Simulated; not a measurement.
# 1T-HfSSe bilayer (AA) in a perpendicular field, part 2 of 3

What dipole does a perpendicular field induce in the 1T-HfSSe bilayer (AA), and does the gap follow? A positive field points along +c.

Plane-wave DFT, PBE-D3(BJ), built-in PAW (the session's first sound run).

So far. Step 2 (Relaxation): The lattice constant a goes from 3.700 to 3.668 Å.

## 3. Atoms held, field 0, start network

A sawtooth potential applies the field, turning back in the middle of the vacuum. With the dipole correction the typed value is the field outside the slab. The induced dipole is small, so the SCF threshold is tight.

The cell differs from the one that the last finished run ended in (c 50.574 → 27.000 Å).

Input file input.yaml:

```yaml
crystal:
  lattice:
    - [3.6679283745, 0.0, 0.0]
    - [-1.8339641873, 3.1765191516, 0.0]
    - [0.0, 0.0, 27.0004737465]
  atoms:
    - { symbol: Se, position: [0.6666666667, 0.3333333333, 0.3333274847] }
    - { symbol: Hf, position: [0.0, 0.0, 0.3939630734] }
    - { symbol: S, position: [0.3333333333, 0.6666666667, 0.4458927361] }
    - { symbol: Se, position: [0.6666666667, 0.3333333333, 0.5541249013] }
    - { symbol: Hf, position: [0.0, 0.0, 0.6146308447] }
    - { symbol: S, position: [0.3333333333, 0.6666666667, 0.6666725153] }
kpoints:
  mp_grid: { grid: [18, 18, 1] }
  band_path:
    path: [[0, 0, 0], [0.5, 0, 0], [0.33333333, 0.33333333, 0], [0, 0, 0]]
    npoints: 16
hamiltonian:
  xc: pbe
  dispersion: d3bj
scf:
  occupations: { method: fermi_dirac, width: 0.02585 }
  convergence: { dr2_threshold: 1.0e-10 }
efield:
  axis: 3
  dipole_correction: true
  ramp_position: 0.97
  ramp_width: 0.06
  amplitude: 0
output:
  dos: { projected: true, e_range: [-6, 5] }
  bader: true
  write_potential: true
  write_density: true
  volumetric_format: npy
  elf: true
```

Run with:

```
> dft run input.yaml --threads 4 --pin off --max-ram 6144MiB --backend cpu --events-out ev --progress --plain --runs-dir out
```

Numbers of over 12 decimals in the logs are rounded to 6 here.

The program printed:

```text
[...]
Crystal: 6 atoms, lattice volume = 314.589 Å³
Basis set: ecut = 420 eV, 6139 PW (Γ)
Bands: 58, of which v1, the nominal top of the filled ones, is band 48 counted from 1 (47 counted from 0)
Symmetry: 6 space group operations
[...]
k-points: 37 of 324 (time reversal used)
[...]
SCF iter   1: F=—  HF=-44195.462845 eV  |F-HF|=—  |Δ(HF+E_count)|=         —  Δρ=1.24e-3  dr2=2.17e-2  ethr=1.77e-3  p=-0.012 e·Å  D=-6.99e-3 V/Å  ΔV_dip=0.19 eV  dr2_dipole=5.12e-3  V_vac-E_F(+/−)=5.43/5.25 eV  ⟨swp⟩=7.3  Hψ=8031  notcnv=0  defer=9
efield: sawtooth ramp at fractional position 0.9700 (set: `efield.ramp_position`, or a place that a band, a saddle search or an elastic batch's reference lends), width 0.0600; the density the first Hamiltonian is built on has a dipole p = -0.012 e·Å; the dipole correction subtracts the counter field D = -6.99e-3 V/Å, which shifts the + side's vacuum level by +0.19 eV against the − side's; the planar-averaged density in the ramp window peaks in size at 1.5e-5 e/Å³
[...]
SCF iter   2: F=—  HF=-44195.463207 eV  |F-HF|=—  |Δ(HF+E_count)|=   3.62e-4  Δρ=1.01e-3  dr2=1.49e-2  ethr=2.26e-5  p=0.012 e·Å  D=7.17e-3 V/Å  ΔV_dip=-0.19 eV  dr2_dipole=5.04e-3  V_vac-E_F(+/−)=5.30/5.50 eV  ⟨swp⟩=3.0  Hψ=4355  notcnv=0  defer=150
[...]
SCF iter  12: F=-44195.462259 eV  HF=-44195.462259 eV  |F-HF|=5.82e-11  |Δ(HF+E_count)|=  7.28e-11  Δρ=6.56e-8  dr2=7.34e-11  ethr=1.00e-12  p=-0.001 e·Å  D=-3.18e-4 V/Å  ΔV_dip=0.01 eV  dr2_dipole=1.34e-11  V_vac-E_F(+/−)=5.39/5.38 eV  ⟨swp⟩=10.8  Hψ=6783  notcnv=0
SCF 1 converged in 12 iterations: F = -44195.462259 eV  dr2 = 7.34e-11
[...]
NSCF: frozen V_eff on 49 k-points
efield: sawtooth ramp at fractional position 0.9700 (kept from the solve that this one continues, or follows in the run), width 0.0600; the density the first Hamiltonian is built on has a dipole p = -0.001 e·Å; the dipole correction subtracts the counter field D = -3.18e-4 V/Å, which shifts the + side's vacuum level by +0.01 eV against the − side's; the planar-averaged density in the ramp window peaks in size at 1.1e-5 e/Å³
[...]
SCF converged after 12 iterations
Free energy (F): -44195.462259 eV
[...]
Internal energy: -44195.462258 eV  (E = F + TS)
E sigma→0 (E₀):  -44195.462259 eV
Entropy (-TS):   -0.000000 eV (-0.000 meV/atom)
Fermi energy:    1.728572 eV
Dipole field:    D = -0.000322 V/Å  (p = -0.000559 e·Å, saw-weighted, corrected)
Work function:   Φ+ = 5.3894 eV   Φ− = 5.3807 eV
Levels:          The Fermi level and band energies are counted from a zero that moves with the ramp; work functions are not
[...]
--- Band table (eV; the first three rows and the last of 37) ---
  k-point 0: bands = [... 44 lower, 1.3290, 1.3290, 1.4216, 1.4216, 2.9807, 2.9807, 3.0056, 3.0056, ... 6 higher]
  k-point 1: bands = [... 44 lower, 1.0512, 1.1382, 1.2125, 1.3127, 3.0105, 3.0390, 3.1114, 3.1393, ... 6 higher]
  k-point 2: bands = [... 44 lower, 0.5019, 0.8643, 0.9578, 1.0678, 2.9631, 2.9854, 3.4205, 3.4391, ... 6 higher]
  k-point 36: bands = [... 44 lower, -0.7983, -0.7908, -0.6847, -0.6799, 3.7185, 3.7904, 4.1994, 4.3644, ... 6 higher]
--- Bader charges: 6 sites ---
  site symbol  charge [e]  shift [e]
     0     Se     -0.9571     0.0006
     1     Hf      2.0398     0.0010
     2      S     -1.0877     0.0003
     3     Se     -0.9506     0.0006
     4     Hf      2.0426     0.0010
     5      S     -1.0869     0.0003
  estimated error of the sums over rays = 9.5e-4 e
```

The job ended after 32 s (4 threads of AMD EPYC 9R14 (Zen 4), shared host; peak memory 1.2 GiB).

Reading the cycles: dr2 is the Hartree energy of the density residual (eV), the measure of convergence; HF is the Harris–Foulkes estimate of the energy, which meets the free energy F at convergence.

Numbers from this step:

```yaml
dipole_along_the_normal: -5.59e-4 e·Å
gap_along_the_path: 0.6419 eV
smallest_direct_gap_along_the_path: 1.559 eV
ionisation_energy_upper_face: 5.696 eV
electron_affinity_upper_face: 5.054 eV
gap_the_smaller_of_path_and_mesh: 0.6419 eV
```

Running mean over a fixed 2.7 Å (it still follows the layers) of the planar mean; the ramp of the sawtooth is left out. Electron's electrostatic potential energy less the Fermi level against z:

z (Å), electron's electrostatic potential energy less the Fermi level (eV) and a bar from the least value:
```
      3.5       5.38 ##############################
      4.0       5.38 ##############################
      4.5       5.38 ##############################
      5.0       5.38 ##############################
      5.5       5.37 ##############################
      6.0       5.35 ##############################
      6.5       5.22 ##############################
      7.0       4.62 ############################
      7.5       3.31 #########################
      8.0       1.71 ######################
      8.5      -0.17 #################
      9.0      -2.49 ############
      9.5      -5.06 ######
     10.0      -6.62 ##
     10.5      -7.43 #
     11.0      -7.69 
     11.5      -6.77 ##
     12.0      -4.29 ########
     12.5      -1.66 ##############
     13.0       0.07 ##################
     13.5       0.90 ####################
     14.0       0.86 ####################
     14.5      -0.50 ################
     15.0      -2.78 ###########
     15.5      -5.28 ######
     16.0      -6.72 ##
     16.5      -7.47 #
     17.0      -7.65 
     17.5      -6.55 ###
     18.0      -3.96 #########
     18.5      -1.22 ###############
     19.0       1.14 ####################
     19.5       3.28 #########################
     20.0       4.80 #############################
     20.5       5.27 ##############################
     21.0       5.36 ##############################
     21.5       5.38 ##############################
     22.0       5.39 ##############################
     22.5       5.39 ##############################
     23.0       5.39 ##############################
     23.5       5.39 ##############################
```

The density of states has structure finer than the step of the table below, so its rows give means over 0.2 eV, whole bins alone (the curve runs from -6 to 2.33 eV). Peaks (eV: height): -4.26: 9.82, -4.18: 13.1, -3.85: 9.92, -3.44: 8.94, -3.13: 19.6, -2.88: 10.2, -1.40: 9.12.

The density of states by energy, zero at the Fermi level of the run, which the smearing sets inside the gap; means over each step:

| energy (eV) | density of states (states/eV a cell) |
| --- | --- |
| -5.8 | 0 |
| -5.6 | 0.101 |
| -5.4 | 1.86 |
| -5.2 | 2.70 |
| -5.0 | 3.44 |
| -4.8 | 5.14 |
| -4.6 | 3.38 |
| -4.4 | 3.11 |
| -4.2 | 8.70 |
| -4.0 | 5.02 |
| -3.8 | 6.59 |
| -3.6 | 2.33 |
| -3.4 | 6.07 |
| -3.2 | 12.2 |
| -3.0 | 8.58 |
| -2.8 | 7.51 |
| -2.6 | 3.80 |
| -2.4 | 3.23 |
| -2.2 | 5.28 |
| -2.0 | 5.15 |
| -1.8 | 6.14 |
| -1.6 | 6.28 |
| -1.4 | 5.90 |
| -1.2 | 2.80 |
| -1.0 | 2.39 |
| -0.8 | 1.54 |
| -0.6 | 0.774 |
| -0.4 | 0.291 |
| -0.2 | 0.00130 |
| 0.0 | 0 |
| 0.2 | 0 |
| 0.4 | 0.986 |
| 0.6 | 2.23 |
| 0.8 | 2.44 |
| 1.0 | 2.80 |
| 1.2 | 3.87 |
| 1.4 | 4.84 |
| 1.6 | 2.37 |
| 1.8 | 2.80 |
| 2.0 | 2.91 |
| 2.2 | 3.14 |

Projected DOS per atom over height of the atomic layer and energy from the Fermi level. Layers: Se Hf S Se Hf S from below.

Values in states/eV, 22 rows by 6 columns, each cell a mean:
```
0.23 1.07 0.17 0.21 1.06 0.18
0.16 1.03 0.12 0.15 1.05 0.13
0.21 1.61 0.16 0.20 1.63 0.17
0.16 1.13 0.16 0.15 1.10 0.16
0.11 0.84 0.15 0.11 0.83 0.15
0.02 0.14 0.02 0.01 0.12 0.02
0.00 0.00 0.00 0.00 0.00 0.00
0.16 0.03 0.07 0.14 0.03 0.07
0.53 0.12 0.29 0.55 0.10 0.33
1.06 0.24 0.56 1.07 0.24 0.56
1.88 0.38 0.89 1.83 0.37 0.88
1.58 0.38 0.68 1.49 0.34 0.69
1.12 0.38 0.60 1.05 0.36 0.63
1.21 0.66 1.04 1.49 0.80 1.06
1.04 1.61 2.59 0.83 1.64 2.81
0.81 0.62 0.89 0.39 0.46 0.83
0.82 0.55 0.98 0.82 0.81 1.80
0.88 0.73 1.46 0.97 0.57 0.89
0.32 0.56 1.01 0.62 0.64 0.84
0.33 0.57 0.82 0.46 0.53 0.58
0.15 0.28 0.31 0.17 0.24 0.22
0.00 0.00 0.00 0.00 0.00 0.00
```
Columns: height of the atomic layer (Å) from 9 to 18.0 (not evenly spaced); rows upwards: energy from the Fermi level (eV) from -5.96 to 2.32.

The electronic bands at the labelled points (eV, zero at the Fermi level of the run, which the smearing sets inside the gap):

| point | band 45 | band 46 | band 47 | band 48 | band 49 | band 50 | band 51 | band 52 |
| --- | --- | --- | --- | --- | --- | --- | --- | --- |
| Γ | -0.40 | -0.40 | -0.31 | -0.31 | 1.25 | 1.25 | 1.28 | 1.28 |
| halfway | -1.47 | -1.35 | -1.24 | -1.08 | 0.79 | 0.83 | 2.49 | 2.54 |
| M | -2.29 | -1.72 | -1.56 | -1.41 | 0.34 | 0.41 | 3.24 | 3.25 |
| halfway | -2.62 | -2.37 | -2.16 | -1.93 | 1.17 | 1.35 | 2.93 | 2.99 |
| K | -2.53 | -2.52 | -2.41 | -2.41 | 1.99 | 2.06 | 2.47 | 2.64 |
| halfway | -2.00 | -1.96 | -1.39 | -1.23 | 1.42 | 1.51 | 1.85 | 2.00 |
| Γ | -0.40 | -0.40 | -0.31 | -0.31 | 1.25 | 1.25 | 1.28 | 1.28 |

Electrostatic potential energy in the ca plane at fractional y = 0.000, with atoms of Hf within 0.2 Å of it. With pseudopotentials it is smooth inside the atoms' cores, unlike the true potential.

Ten even steps from '0' (-38 eV) to '9' (7 eV), each cell a mean:
```
99999999999999998730001589999999974000047999
99999999999999999852014789999999986300368999
99999999999999998876557889999999988655688999
99999999999999988888888889999998888888888899
99999999999999887889888888999998788998888899
99999999999999988888888888999998888888888899
99999999999999988887778889999999888777788999
99999999999999999864235789999999987533578999
99999999999999998740002689999999985100158999
99999999999999998620100589999999973000047999
```
Columns run along c (16.0 Å, from fractional 0.12 to 0.72 of the cell; values clipped at the 3rd and 97th percentile), rows up along a (3.7 Å). Atoms in or near the plane, at fractional coordinates: Hf at (0.39, 0.00), Hf at (0.61, 0.00).

ELF in the ca plane at fractional y = 0.000, with atoms of Hf within 0.2 Å of it. It is the smooth field of the valence electrons, not physical close to the nuclei.

Ten even steps from '0' (0.00) to '9' (0.83), each cell a mean:
```
00000000000000000001115999820000000111289995
00000000000000000123322688512210001233147863
00000000000000002457763222246641013677422222
00000000000000024688886312479872016888742136
00000000000000135788887423689973027888863258
00000000000000125788887423689973026888852247
00000000000000013577874211368762015788631124
00000000000000001235542455324431002455225542
00000000000000000012214899721110000121169994
00000000000000000000005999930000000010289996
```
Columns run along c (16.0 Å, from fractional 0.07 to 0.66 of the cell), rows up along a (3.7 Å). Atoms in or near the plane, at fractional coordinates: Hf at (0.39, 0.00), Hf at (0.61, 0.00).

Valence density in the ca plane at fractional y = 0.000, with atoms of Hf within 0.2 Å of it. It is the smooth field of the valence electrons, not physical close to the nuclei.

Ten steps, logarithmic in the rise over the least value, from '0' (0 e/Å³) to '9' (30 e/Å³), each cell a mean:
```
00000000000000000000014798620000000000268974
00000000000000000000012566410000000000136652
00000000000000000001111222111000000011112221
00000000000000000011111111111100000111111111
00000000000000000011111100111110000111110011
00000000000000000011111101111110000111110011
00000000000000000001111111111100000111111111
00000000000000000000111344211000000001124431
00000000000000000000013687520000000000157863
00000000000000000000014899720000000000269985
```
Columns run along c (16.0 Å, from fractional 0.07 to 0.66 of the cell), rows up along a (3.7 Å). Atoms in or near the plane, at fractional coordinates: Hf at (0.39, 0.00), Hf at (0.61, 0.00).

The gap is 0.64 eV, with the valence edge 5.70 eV and the conduction edge 5.05 eV under the upper vacuum level. Spin-orbit coupling, left out in this run, matters for the bands of elements this heavy.

## 4. Atoms held, field 0.1 V/Å

input.yaml: that of step 3 with these lines changed.

```diff
@@ -26,8 +26,6 @@
   dipole_correction: true
-  ramp_position: 0.97
-  ramp_width: 0.06
-  amplitude: 0
+  ramp_position: 0.9537
+  ramp_width: 0.087
+  amplitude: 0.1
 output:
-  dos: { projected: true, e_range: [-6, 5] }
-  bader: true
   write_potential: true
@@ -35,2 +33 @@
   volumetric_format: npy
-  elf: true
```

The program printed:

```text
[...]
Crystal: 6 atoms, lattice volume = 314.589 Å³
Basis set: ecut = 420 eV, 6139 PW (Γ)
Bands: 58, of which v1, the nominal top of the filled ones, is band 48 counted from 1 (47 counted from 0)
Symmetry: 6 space group operations
[...]
k-points: 37 of 324 (time reversal used)
[...]
k-point 0: bands = [... 44 lower, 1.3123, 1.3123, 1.4342, 1.4342, 2.9409, 2.9409, 3.0475, 3.0475, ... 6 higher]
  k-point 1: bands = [... 44 lower, 1.0409, 1.1462, 1.1966, 1.3246, 2.9720, 3.0729, 3.0794, 3.1796, ... 6 higher]
  k-point 2: bands = [... 44 lower, 0.5344, 0.8600, 0.9430, 1.0783, 2.9222, 3.0285, 3.3786, 3.4824, ... 6 higher]
  k-point 36: bands = [... 44 lower, -0.8256, -0.7691, -0.6787, -0.6778, 3.6907, 3.8229, 4.1929, 4.3670, ... 6 higher]
[key lines of the parts left out:]
SCF converged after 15 iterations
Free energy (F): -44195.465420 eV
Fermi energy:    1.723738 eV
Dipole field:    D = 0.036692 V/Å  (p = 0.063791 e·Å, saw-weighted, corrected)
```

Run time: 21 s. Hardware: 4 threads; peak memory 1.2 GiB; 80 s of CPU time.

The dipole is 0.0638 e·Å, and the gap 0.607 eV.

## 5. Single point, field -0.1 V/Å

input.yaml: that of step 4 with these lines changed.

```diff
@@ -28,3 +28,3 @@
   ramp_width: 0.087
-  amplitude: 0.1
+  amplitude: -0.1
 output:
```

The program printed:

```text
[...]
Crystal: 6 atoms, lattice volume = 314.589 Å³
Basis set: ecut = 420 eV, 6139 PW (Γ)
Bands: 58, of which v1, the nominal top of the filled ones, is band 48 counted from 1 (47 counted from 0)
Symmetry: 6 space group operations
[...]
k-points: 37 of 324 (time reversal used)
[...]
k-point 0: bands = [... 44 lower, 1.3046, 1.3046, 1.4489, 1.4489, 2.9469, 2.9469, 3.0361, 3.0361, ... 6 higher]
  k-point 1: bands = [... 44 lower, 1.0224, 1.1690, 1.1895, 1.3386, 2.9780, 3.0684, 3.0784, 3.1694, ... 6 higher]
  k-point 2: bands = [... 44 lower, 0.4853, 0.8745, 0.9363, 1.0924, 2.9283, 3.0166, 3.3836, 3.4734, ... 6 higher]
  k-point 36: bands = [... 44 lower, -0.8043, -0.7994, -0.6774, -0.6497, 3.6991, 3.8040, 4.1805, 4.3835, ... 6 higher]
[key lines of the parts left out:]
SCF converged after 16 iterations
Free energy (F): -44195.465531 eV
Fermi energy:    1.731023 eV
Dipole field:    D = -0.037327 V/Å  (p = -0.064893 e·Å, saw-weighted, corrected)
```

The job ended after 23 s (4 threads; peak memory 1.2 GiB; 89 s of CPU time).

The dipole is -0.0649 e·Å, and the gap 0.592 eV.

## 6. Single point, field 0.2 V/Å

input.yaml: that of step 5 with these lines changed.

```diff
@@ -28,3 +28,3 @@
   ramp_width: 0.087
-  amplitude: -0.1
+  amplitude: 0.2
 output:
```

The program printed:

```text
[...]
Crystal: 6 atoms, lattice volume = 314.589 Å³
Basis set: ecut = 420 eV, 6139 PW (Γ)
Bands: 58, of which v1, the nominal top of the filled ones, is band 48 counted from 1 (47 counted from 0)
Symmetry: 6 space group operations
[...]
k-points: 37 of 324 (time reversal used)
[...]
k-point 0: bands = [... 44 lower, 1.2712, 1.2712, 1.4697, 1.4697, 2.8947, 2.8947, 3.0945, 3.0945, ... 6 higher]
  k-point 1: bands = [... 44 lower, 1.0036, 1.1567, 1.1810, 1.3590, 2.9259, 3.0267, 3.1262, 3.2264, ... 6 higher]
  k-point 2: bands = [... 44 lower, 0.5712, 0.8615, 0.9045, 1.1111, 2.8758, 3.0758, 3.3317, 3.5295, ... 6 higher]
  k-point 36: bands = [... 44 lower, -0.8735, -0.7364, -0.6611, -0.6562, 3.6493, 3.8677, 4.1642, 4.3409, ... 6 higher]
[key lines of the parts left out:]
SCF converged after 16 iterations
Free energy (F): -44195.475019 eV
Fermi energy:    1.721694 eV
Dipole field:    D = 0.073740 V/Å  (p = 0.128199 e·Å, saw-weighted, corrected)
```

It took 25 s on 4 threads; peak memory 1.2 GiB; 96 s of CPU time.

The dipole is 0.128 e·Å, and the gap 0.532 eV.

## 7. Single point, field -0.2 V/Å

input.yaml: that of step 6 with these lines changed.

```diff
@@ -28,3 +28,3 @@
   ramp_width: 0.087
-  amplitude: 0.2
+  amplitude: -0.2
 output:
```

The program printed:

```text
[...]
Crystal: 6 atoms, lattice volume = 314.589 Å³
Basis set: ecut = 420 eV, 6139 PW (Γ)
Bands: 58, of which v1, the nominal top of the filled ones, is band 48 counted from 1 (47 counted from 0)
Symmetry: 6 space group operations
[...]
k-points: 37 of 324 (time reversal used)
[...]
k-point 0: bands = [... 44 lower, 1.2638, 1.2638, 1.4910, 1.4910, 2.8979, 2.8979, 3.0807, 3.0807, ... 6 higher]
  k-point 1: bands = [... 44 lower, 0.9813, 1.1497, 1.2115, 1.3798, 2.9292, 3.0297, 3.1128, 3.2138, ... 6 higher]
  k-point 2: bands = [... 44 lower, 0.4978, 0.8901, 0.8978, 1.1326, 2.8788, 3.0612, 3.3344, 3.5187, ... 6 higher]
  k-point 36: bands = [... 44 lower, -0.8290, -0.7961, -0.6581, -0.6021, 3.6544, 3.8415, 4.1466, 4.3703, ... 6 higher]
[key lines of the parts left out:]
SCF converged after 16 iterations
Free energy (F): -44195.475236 eV
Fermi energy:    1.729826 eV
Dipole field:    D = -0.074330 V/Å  (p = -0.129225 e·Å, saw-weighted, corrected)
```

Elapsed: 25 s, on 4 threads; peak memory 1.2 GiB.

The dipole is -0.129 e·Å, and the gap 0.505 eV.

## 8. Atoms held, field 0.35 V/Å

input.yaml: that of step 7 with these lines changed.

```diff
@@ -26,6 +26,8 @@
   dipole_correction: true
-  ramp_position: 0.9537
-  ramp_width: 0.087
-  amplitude: -0.2
+  ramp_position: 0.932
+  ramp_width: 0.1304
+  amplitude: 0.35
 output:
+  dos: { projected: true, e_range: [-6, 5] }
+  bader: true
   write_potential: true
@@ -33 +35,2 @@
   volumetric_format: npy
+  elf: true
```

The program printed:

```text
[...]
Crystal: 6 atoms, lattice volume = 314.589 Å³
Basis set: ecut = 420 eV, 6139 PW (Γ)
Bands: 58, of which v1, the nominal top of the filled ones, is band 48 counted from 1 (47 counted from 0)
Symmetry: 6 space group operations
[...]
k-points: 37 of 324 (time reversal used)
[...]
k-point 36: bands = [... 44 lower, -0.9572, -0.6742, -0.6207, -0.6143, 3.5825, 3.9370, 4.1025, 4.2887, ... 6 higher]
--- Bader charges: 6 sites ---
  site symbol  charge [e]  shift [e]
     0     Se     -0.9748     0.0006
     1     Hf      2.0401     0.0010
     2      S     -1.0787     0.0003
     3     Se     -0.9604     0.0006
     4     Hf      2.0441     0.0010
     5      S     -1.0704     0.0003
  estimated error of the sums over rays = 9.3e-4 e
[key lines of the parts left out:]
SCF converged after 15 iterations
Free energy (F): -44195.501501 eV
Fermi energy:    1.719463 eV
Dipole field:    D = 0.129381 V/Å  (p = 0.224934 e·Å, saw-weighted, corrected)
```

Wall time 40 s (4 threads); peak memory 1.2 GiB; 2.6 min of CPU time.

The dipole is 0.225 e·Å, and the gap 0.406 eV.

(Continued in part 3 of 3.)

[Logs are printed without paths, hosts, clocks, repeated set-up lines and the standing remarks that a program may print on its own settings, such as how far it seeks lower states.]

[Hosts, paths, dates, database ids (printed as entryN), source tags and the programs' standing remarks are cut or masked in the printed files.]

[Maps of the electrostatic potential energy from the program leave out the sawtooth potential of an applied field or a dipole correction, so their vacuum need not be flat; planar profiles and work functions include it.]

[The density of states shown here was stored with 400 of the rows of the run's finer table, so its peaks can read low, often by over a quarter, or be missed, and its means over a window can be off by a tenth or more.]
